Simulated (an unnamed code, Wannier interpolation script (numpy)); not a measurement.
## free-standing square Fe monolayer, spacing 2.394 A: anomalous Hall and Nernst conductivities from Wannier functions

Aim: the intrinsic anomalous Hall and Nernst conductivities of free-standing square Fe monolayer, spacing 2.394 A, and how far they are converged.

Calculated with the unnamed code; PBE, plane waves, spinors with spin–orbit coupling; Wannier interpolation.

### 1. Starting point

The cell holds 2 atoms: 2 Fe. Cell: a = 2.394 Å, b = 4.788 Å, c = 14.000 Å, α = 90.0°, β = 90.0°, γ = 90.0°. model lattice. Vacuum lies along c.

 

### 2. SCF on spinors

Anomalous and spin Hall currents need spin–orbit coupling here, so the states are spinors from the start. The run fixes the density and the energy scale for the windows of the Wannier step. With the coupling on, the direction of the moments lowers the symmetry and decides which components may be finite. A path through the zone is solved too, as a test for the model.

Starting order: signs +− on the magnetic atoms, majority spin along (0.00, 0.00, 1.00).

Contents of input.yaml:

```yaml
crystal:
  lattice:
    - [2.394, 0.0, 0.0]
    - [0.0, 4.788, 0.0]
    - [0.0, 0.0, 14.0]
  atoms:
    - { symbol: Fe, position: [0.0, 0.0, 0.5], spin: 2.8, spin_axis: [0.0, 0.0, 1.0] }
    - { symbol: Fe, position: [0.0, 0.5, 0.5], spin: 2.8, spin_axis: [0.0, 0.0, -1.0] }
kpoints:
  mp_grid: { grid: [9, 5, 1] }
  band_path:
    path:
      - [0.0, 0.0, 0.0]
      - [0.5, 0.0, 0.0]
      - [0.5, 0.5, 0.0]
      - [0.0, 0.5, 0.0]
      - [0.0, 0.0, 0.0]
    npoints: 15
scf:
  occupations: { method: fermi_dirac, width: 0.05 }
  n_extra_bands: 22
  max_iter: 120
hamiltonian:
  xc: pbe
  pseudopotentials: { kind: nc_fr }
magnetization:
  noncollinear: true
  spin_orbit: true
basis:
  ecutwfc: 980.0
output:
  write_bands: true
  eigenvalues: true
checkpoint:
  write: ck
```

Run with:

```
$ dft run input.yaml --threads 4 --pin off --max-ram 10240MiB --backend cpu --events-out ev --progress --plain --runs-dir out
```

Numbers of over 12 decimals in the logs are rounded to 6 here.

The log of the run:

```text
Warning: basis.ecutwfc = 980 eV is below the records' recommended 1224.512381 eV, and the density's cutoff is lower with it unless basis.ecutrho_ratio is high enough to keep the records' density cutoff: compare with a run at a higher cutoff
scf.n_extra_bands = 22 over 32 filled bands (N_el = 32.0): the run solves 54 bands
Engine: dft, x86_64-unknown-linux-gnu
Pseudopotentials: kind: nc_fr
Pseudopotential: Fe, nc_fr, valence charge 16, recommended cutoff 1224.512381 eV (normal), Fe.nc_fr.paw (PseudoDojo's, or run here from an input of PseudoDojo's: the run reads no file of this project's for it)
Functional definition: PBE
  parameter kappa = 0.804
  parameter beta = 0.066725
  exchange = pbe_x(kappa = kappa, mu = beta*pi^2/3)
  correlation = pbe_c(beta = beta)
Crystal: 2 atoms, lattice volume = 160.475 Å³
Basis set: ecut = 980 eV, 11155 PW (Γ)
Bands: 54, of which v1, the nominal top of the filled ones, is band 32 counted from 1 (31 counted from 0)
Symmetry: 8 space group operations + 8 with time reversal
Magnetic group: BNS 51.298 (UNI 396), of the structure as read, at distance tolerance 5.4e-5 Å
k-points: 15 of 45
Projection manifold: j_resolved (fully-relativistic pseudo-atomic orbitals)
Non-local potential: Fe, projectors of the file, l = 0: 2, l = 1: 4, l = 2: 4
Initial density: superposition of atomic densities (neutral atoms: chi_scale 0, normalization atom)
Starting moments: Σ|m| = 5.6 μB on 2 of 2 sites
Initial wavefunctions: pseudopotential atomic-orbital guess
Functional: x = pbe(κ = 0.804, μ = 0.219515), c = pbe(β = 0.066725)
SCF iter   1: F=—  HF=-6816.557545 eV  |F-HF|=—  |Δ(HF+E_count)|=         —  Δρ=7.31e-2  dr2=4.15e0  dr2_m=1.97e0  ethr=3.10e-3  |M|=1.14e-16 ∫|m|=5.47e0 μB  |m|>n=1.5e-1 m-floor=1.5e-1 τ_xc=0.0e0 mc-row=1.5e-1  β_m=1.00  ⟨swp⟩=11.7  Hψ=5530  notcnv=0  defer=79
preconditioner: auto → none  [metal: Δε(μ)=0.057 eV  Ē_g=8.203 eV  σ=0.050 eV  W_gap=0.26  n_scr=22 (ndim 8)  ℏωp=11.7 eV  f_vac=0.681  D(μ)=5.52/eV (n_scr^D=28)  sad-step TF]
SCF iter   2: F=—  HF=-6816.475861 eV  |F-HF|=—  |Δ(HF+E_count)|=   8.17e-2  Δρ=2.81e-2  dr2=1.49e0  dr2_m=5.37e-2  ethr=3.10e-3  |M|=5.70e-17 ∫|m|=5.64e0 μB  |m|>n=6.7e-2 m-floor=6.7e-2 τ_xc=1.6e-2 mc-row=6.7e-2 uncertified=10608  β_m=1.00  ⟨swp⟩=2.2  Hψ=1392  notcnv=0  defer=156
SCF iter   3: F=—  HF=-6816.095481 eV  |F-HF|=—  |Δ(HF+E_count)|=   3.80e-1  Δρ=1.85e-2  dr2=2.80e-1  dr2_m=1.74e-2  ethr=3.10e-3  |M|=4.43e-17 ∫|m|=5.69e0 μB  |m|>n=3.7e-2 m-floor=3.7e-2 τ_xc=2.9e-2 mc-row=3.7e-2 uncertified=19752  β_m=1.00  ⟨swp⟩=2.1  Hψ=1014  notcnv=0  defer=156
SCF iter   4: F=—  HF=-6816.030985 eV  |F-HF|=—  |Δ(HF+E_count)|=   6.45e-2  Δρ=1.07e-2  dr2=3.28e-2  dr2_m=7.79e-3  ethr=8.76e-4  |M|=2.53e-17 ∫|m|=5.75e0 μB  |m|>n=1.9e-2 m-floor=1.9e-2 τ_xc=3.2e-2 mc-row=1.9e-2 uncertified=34500  β_m=1.00  ⟨swp⟩=2.9  Hψ=1378  notcnv=0  defer=166
SCF iter   5: F=—  HF=-6816.033573 eV  |F-HF|=—  |Δ(HF+E_count)|=   2.59e-3  Δρ=5.45e-3  dr2=1.39e-2  dr2_m=1.27e-3  ethr=1.03e-4  |M|=2.53e-17 ∫|m|=5.76e0 μB  |m|>n=2.1e-2 m-floor=2.1e-2 τ_xc=3.7e-2 mc-row=2.1e-2 uncertified=40860  β_m=1.00  ⟨swp⟩=2.1  Hψ=1067  notcnv=0  defer=166
SCF iter   6: F=—  HF=-6816.036120 eV  |F-HF|=—  |Δ(HF+E_count)|=   2.55e-3  Δρ=2.57e-3  dr2=1.56e-2  dr2_m=1.12e-3  ethr=4.35e-5  |M|=2.53e-17 ∫|m|=5.81e0 μB  |m|>n=1.5e-3 m-floor=1.5e-3 τ_xc=4.0e-2 mc-row=1.5e-3 uncertified=16668  β_m=1.00  ⟨swp⟩=2.0  Hψ=1096  notcnv=0  defer=166
SCF iter   7: F=—  HF=-6816.033346 eV  |F-HF|=—  |Δ(HF+E_count)|=   2.77e-3  Δρ=1.17e-3  dr2=5.55e-4  dr2_m=4.89e-5  ethr=4.35e-5  |M|=1.20e-16 ∫|m|=5.80e0 μB  |m|>n=5.3e-4 m-floor=5.3e-4 τ_xc=4.3e-2 mc-row=5.3e-4 uncertified=4500  β_m=0.30  ⟨swp⟩=2.0  Hψ=964  notcnv=0  defer=166
SCF iter   8: F=—  HF=-6816.033300 eV  |F-HF|=—  |Δ(HF+E_count)|=   4.60e-5  Δρ=5.06e-4  dr2=1.07e-4  dr2_m=7.86e-5  ethr=1.73e-6  |M|=2.53e-17 ∫|m|=5.80e0 μB  |m|>n=0.0e0 m-floor=1.3e-4 τ_xc=4.3e-2 mc-row=1.3e-4 uncertified=45068  β_m=1.00  ⟨swp⟩=2.0  Hψ=878  notcnv=0  defer=166
SCF iter   9: F=—  HF=-6816.033319 eV  |F-HF|=—  |Δ(HF+E_count)|=   1.85e-5  Δρ=1.68e-4  dr2=7.46e-5  dr2_m=7.85e-6  ethr=3.33e-7  |M|=1.27e-17 ∫|m|=5.80e0 μB  |m|>n=0.0e0 m-floor=0.0e0 τ_xc=4.4e-2 mc-row=0.0e0 uncertified=19380  β_m=1.00  ⟨swp⟩=1.7  Hψ=776  notcnv=0  defer=166
SCF iter  10: F=—  HF=-6816.032959 eV  |F-HF|=—  |Δ(HF+E_count)|=   3.59e-4  Δρ=8.15e-5  dr2=3.63e-6  dr2_m=2.59e-6  ethr=2.33e-7  |M|=5.07e-17 ∫|m|=5.80e0 μB  |m|>n=0.0e0 m-floor=0.0e0 τ_xc=4.4e-2 mc-row=0.0e0 uncertified=3536  β_m=0.30  ⟨swp⟩=1.7  Hψ=889  notcnv=0  defer=166
Mixer restart at iter 10: flushing history
spin-set hold released at iteration 10 (site moments contracting): the magnetisation degrees of freedom join the quasi-Newton model from the next iteration; the mixer history was flushed
SCF iter  11: F=—  HF=-6816.032959 eV  |F-HF|=—  |Δ(HF+E_count)|=   1.48e-7  Δρ=6.01e-5  dr2=1.40e-6  dr2_m=1.45e-6  ethr=1.14e-8  |M|=2.53e-17 ∫|m|=5.80e0 μB  |m|>n=0.0e0 m-floor=0.0e0 τ_xc=4.4e-2 mc-row=0.0e0 uncertified=2828  β_m=0.33  ⟨swp⟩=2.1  Hψ=931  notcnv=0  defer=166
SCF iter  12: F=—  HF=-6816.032960 eV  |F-HF|=—  |Δ(HF+E_count)|=   2.71e-7  Δρ=5.60e-5  dr2=1.02e-6  dr2_m=1.25e-6  ethr=4.38e-9  |M|=1.27e-17 ∫|m|=5.80e0 μB  |m|>n=0.0e0 m-floor=0.0e0 τ_xc=4.4e-2 mc-row=0.0e0 uncertified=1716  β_m=0.39  ⟨swp⟩=2.0  Hψ=880  notcnv=0  defer=166
SCF iter  13: F=—  HF=-6816.032960 eV  |F-HF|=—  |Δ(HF+E_count)|=   6.33e-7  Δρ=2.62e-5  dr2=1.54e-7  dr2_m=2.78e-7  ethr=3.17e-9  |M|=6.97e-17 ∫|m|=5.80e0 μB  |m|>n=0.0e0 m-floor=0.0e0 τ_xc=4.5e-2 mc-row=0.0e0 uncertified=488  β_m=0.56  ⟨swp⟩=2.9  Hψ=1254  notcnv=0  defer=166
SCF iter  14: F=—  HF=-6816.032960 eV  |F-HF|=—  |Δ(HF+E_count)|=   2.16e-7  Δρ=1.37e-5  dr2=2.34e-8  dr2_m=7.30e-8  ethr=3.13e-10  |M|=3.80e-17 ∫|m|=5.80e0 μB  |m|>n=0.0e0 m-floor=0.0e0 τ_xc=4.5e-2 mc-row=0.0e0 uncertified=596  β_m=0.78  ⟨swp⟩=15.6  Hψ=4257  notcnv=0
SCF iter  15: F=-6816.032960 eV  HF=-6816.032961 eV  |F-HF|=8.23e-9  |Δ(HF+E_count)|=   8.55e-8  Δρ=7.20e-6  dr2=2.10e-8  dr2_m=1.92e-8  ethr=7.33e-11  |M|=1.90e-17 ∫|m|=5.80e0 μB  |m|>n=0.0e0 m-floor=0.0e0 τ_xc=4.5e-2 mc-row=0.0e0 uncertified=392  ⟨swp⟩=5.1  Hψ=2701  notcnv=0
SCF 1 converged in 15 iterations: F = -6816.032960 eV  dr2 = 2.10e-8
NSCF: frozen V_eff on 61 k-points
SCF converged after 15 iterations
Magnetization: |M| = 0.0000 μB,  M = (-0.0000, +0.0000, -0.0000) μB
Absolute magnetization: 5.8014 μB (∫|m|)
  site 0: m = (+0.0000, +0.0000, +2.6422) μB, |m| = 2.6422 μB  (R = 0.99 Å)
  site 1: m = (-0.0000, -0.0000, -2.6422) μB, |m| = 2.6422 μB  (R = 0.99 Å)
Free energy (F): -6816.032960 eV
Harris-Foulkes:  -6816.032961 eV  (|F-HF|=8.23e-9)
Internal energy: -6815.999102 eV  (E = F + TS)
E sigma→0 (E₀):  -6816.016031 eV
Entropy (-TS):   -0.033859 eV (-16.929 meV/atom)
Fermi energy:    -0.859276 eV
--- Per-component energies (eV) ---
  E_band       = -1055.073482
  E_kinetic    = 3131.340813
  E_local      = -21215.679680  (includes V_loc(G=0)·N_el)
  E_nonlocal   = -378.896448
  E_hartree    = 9187.256153
  E_xc         = -964.095193
  E_vxc        = -966.365926  (∫ρ·V_xc dr)
  E_ewald      = 3424.075254
  E_smearing   = -0.033859  (= −TS)
  E_closure    = 0.000000  (closes the sum)
  Σ components = -6816.032960   (vs F -6816.032960, Δ=0.00e0)
--- Band table (eV; the first three rows and the last of 15) ---
  k-point 0: bands = [... 28 lower, -2.2252, -2.2252, -0.8706, -0.8706, -0.6229, -0.6229, -0.5975, -0.5975, ... 18 higher]
  k-point 1: bands = [... 28 lower, -2.2268, -2.2268, -1.3525, -1.3525, -1.0764, -1.0764, -0.6373, -0.6373, ... 18 higher]
  k-point 2: bands = [... 28 lower, -2.2369, -2.2369, -2.1654, -2.1654, -1.7231, -1.7231, -0.6971, -0.6971, ... 18 higher]
  k-point 14: bands = [... 28 lower, -1.9203, -1.9203, -0.8883, -0.8883, -0.6331, -0.6331, 0.3822, 0.3822, ... 18 higher]
```

The job ended after 48 s (4 threads of Intel Xeon Platinum 8559C (Emerald Rapids), shared host; peak memory 2.5 GiB).

The column dr2 measures how far the density is from self-consistency, as an energy; F and HF (Harris–Foulkes) agree once it is small.

Numbers from this step:

```yaml
fermi_energy: -0.8593 eV
magnetization: 0 μB
```

Spin moment about the atom, smooth weight 0.5 Å wide by atom:

```
atom  x (μB)  y (μB)  z (μB)  size
 Fe1    0.00    0.00    2.58  2.58
 Fe2    0.00    0.00   -2.58  2.58
```

The run ends antiferromagnetic, in the typed pattern.

The cutoff lies under the one recommended for these potentials, to save time; total energies need not be converged at it.

### 3. Overlaps and projections

The dense sums are done on a tight-binding model made from this coarse mesh. The frozen window covers the Fermi energy, where the model has to be best; the outer window reaches high to give the trial orbitals states to project on.

Trial orbitals: Fe 4s, Fe 4p and Fe 3d (36 spinor functions). The windows are counted from the Fermi energy of the run before: outer to 38.0 eV above it, frozen to 3.0 eV.

input.yaml, the sections that differ from step 2:

```yaml
kpoints:
  mp_grid: { grid: [9, 5, 1] }
checkpoint:
  read: ck
  post_process_only: true
output:
  wannier:
    kmesh: [6, 3, 1]
    projections:
      - { species: Fe, l: s, shell: 4 }
      - { species: Fe, l: p, shell: 4 }
      - { species: Fe, l: d, shell: 3 }
    seedname: w
    disentanglement:
      window: [-6.76, 37.14]
      frozen_window: [-6.76, 2.14]
      conv_tol: 1.0e-07
      mix: 0.5
    minimise: true
    conv_tol: 1.0e-05
    max_iter: 1500
    write_tb: true
    ahc: { kmesh: [18, 9, 1], sigma_tolerance_s_per_cm: 25.0 }
# crystal, scf, hamiltonian, magnetization, basis: as in step 2
```

The log of the run:

```text
[...]
Fe: the file doesn't list 4p, so it is added from the neutral free atom
[...]
Crystal: 2 atoms, lattice volume = 160.475 Å³
Basis set: ecut = 980 eV, 11155 PW (Γ)
Bands: 54, of which v1, the nominal top of the filled ones, is band 32 counted from 1 (31 counted from 0)
Symmetry: 8 space group operations + 8 with time reversal
[...]
k-points: 15 of 45
Projection manifold: j_resolved (fully-relativistic pseudo-atomic orbitals)
[...]
Stability of the state it starts from, as read at its close in the noncollinear treatment: not read negative (Ritz values of 1 − χ₀K, real part plus size of imaginary part, from 0.36 to 2.8, by its mixing steps under the symmetry group of the SCF that read it)
Starting moments: Σ|m| = 5.6 μB on 2 of 2 sites; this step starts from the density that it was given
[...]
NSCF: frozen V_eff on 15 k-points
SCF 1: post-processed at a frozen density
[...]
WARN: eigensolver did not converge (k=8): 2 band(s) unlocked after 2 eigensolves, warm-restarted (20 sweeps on the last) at ethr=3.28e-12 eV (storage-precision floor; scheduled 1.00e-12 eV) (lowest unlocked band 52, counted from 0; max residual 1.44e-4 eV among the unlocked bands, 1.44e-4 eV over every band; other slots of this pass that fall short are told together in one closing line; warning suppressed until the next SCF loop or pass starts)
the Wannier pass solved 11 of the 18 points of its mesh, and has the states at the others by symmetry: states obtained by the crystal's operations at points that were solved too leave a residual of 3.73e-13 eV (read by the count's bands and the next), within 3.33e-5 eV
[...]
post-processed at a frozen density (a non-self-consistent diagonalisation pass)
Frozen density: held to its close (this run's Kohn–Sham map moves it by 1.001 times the closing residual that it is held to, a close tighter than 2.5e-8 e/Å³ being held as that figure; up to 4 times is held)
Magnetization: |M| = 0.0000 μB,  M = (-0.0000, -0.0000, -0.0000) μB
Absolute magnetization: 5.8014 μB (∫|m|)
  site 0: m = (+0.0000, +0.0000, +2.6422) μB, |m| = 2.6422 μB  (R = 0.99 Å)
  site 1: m = (-0.0000, -0.0000, -2.6422) μB, |m| = 2.6422 μB  (R = 0.99 Å)
Free energy (F): -6816.032960 eV
[...]
Internal energy: -6815.999102 eV  (E = F + TS)
E sigma→0 (E₀):  -6816.016031 eV
Entropy (-TS):   -0.033859 eV (-16.929 meV/atom)
Fermi energy:    -0.859276 eV
[...]
--- Band table (eV; the first three rows and the last of 15) ---
  k-point 0: bands = [... 28 lower, -2.2252, -2.2252, -0.8706, -0.8706, -0.6229, -0.6229, -0.5975, -0.5975, ... 18 higher]
  k-point 1: bands = [... 28 lower, -2.2268, -2.2268, -1.3525, -1.3525, -1.0764, -1.0764, -0.6373, -0.6373, ... 18 higher]
  k-point 2: bands = [... 28 lower, -2.2369, -2.2369, -2.1654, -2.1654, -1.7231, -1.7231, -0.6971, -0.6971, ... 18 higher]
  k-point 14: bands = [... 28 lower, -1.9203, -1.9203, -0.8883, -0.8883, -0.6331, -0.6331, 0.3822, 0.3822, ... 18 higher]
Wannier search: line search 1 of at most 1500: gauge-dependent spread (as the search counts it) 16.2783142 Å², largest recent change 4.4e0 Å² and fall left 6.3e-2 Å² against conv_tol 1.0e-5 Å², 0 stops escaped
WARN: <dir> 230 periodic images of 206 elements of H(R) lie 4.88e-4 to 1.95e-3 Å beyond their element's nearest image, near the 9.77e-4 Å window within which an element is shared among its images; whether they share it moves the interpolated H(k) by 3.1e-2 eV (Frobenius norm, root mean square over the Brillouin zone); at the model's own mesh points H(k) does not change
```

Wall time 2.6 min (4 threads); peak memory 4.9 GiB.

Read from the output:

* gauge-invariant spread: 28.26 Å²
* total spread: 35.13 Å²
* line searches of the spread: 57
* subspace iterations: 118
* mean miss of frozen states between mesh points: 0.01768 eV

w.ahc.toml

```text
mesh = [18, 9, 1]
sigma_tolerance_s_per_cm = 25.0
# the errors of sigma are of its sum over the zone: they say nothing of the Wannier model that is summed
dis_n_iter = 118
dis_converged = true
minimise_n_iter = 57
minimise_converged = true
minimise_end = "settled"
b_vectors_match_mmn = true
fermi_source = "both-meshes"

[[fermi]]
fermi_ev = -0.8531
sigma_source = "wannier-interpolation"
sigma_s_per_cm = [-0.0248, -0.0146, -1.1705]

[fermi.scan]
fermi_ev = -0.8531
bz_sum = "stratified"
sigma_s_per_cm = [-0.0248, -0.0146, -1.1705]
sigma_error_s_per_cm = [0.0559, 0.0318, 0.6247]
stratified_sigma_s_per_cm = [-0.0248, -0.0146, -1.1705]
stratified_standard_error_s_per_cm = [0.0559, 0.0318, 0.6247]
near_crossing_error_s_per_cm = 5.4698
filled_states_min_max = [14, 20]
cells_refined = 0

[fermi.scan.terms_ang2]
omega_bar = [-0.0000, -0.0000, -0.0000]
d_a = [0.0001, 0.0000, 0.0004]
d_d = [0.0000, 0.0000, 0.0072]
```

The run warns that some states missed the solver's threshold; the test on the path below shows whether that reached the model.

[end of part 1 of 3]

[Logs and program files are shortened in this print: banners, set-up blocks, solver, clock and traceback lines can be left out without a mark of their own.]

[Logs are printed without paths, hosts, clocks, repeated set-up lines and the standing remarks that a program may print on its own settings, such as how far it seeks lower states.]

[Hosts, paths, dates, database ids (printed as entryN), source tags and the programs' standing remarks are cut or masked in the printed files.]

[Where a cell is said to come from a database of computed structures, the database is the Materials Project.]

[Lattice constants of own cells that a recipe calls measured were typed without a cited source.]
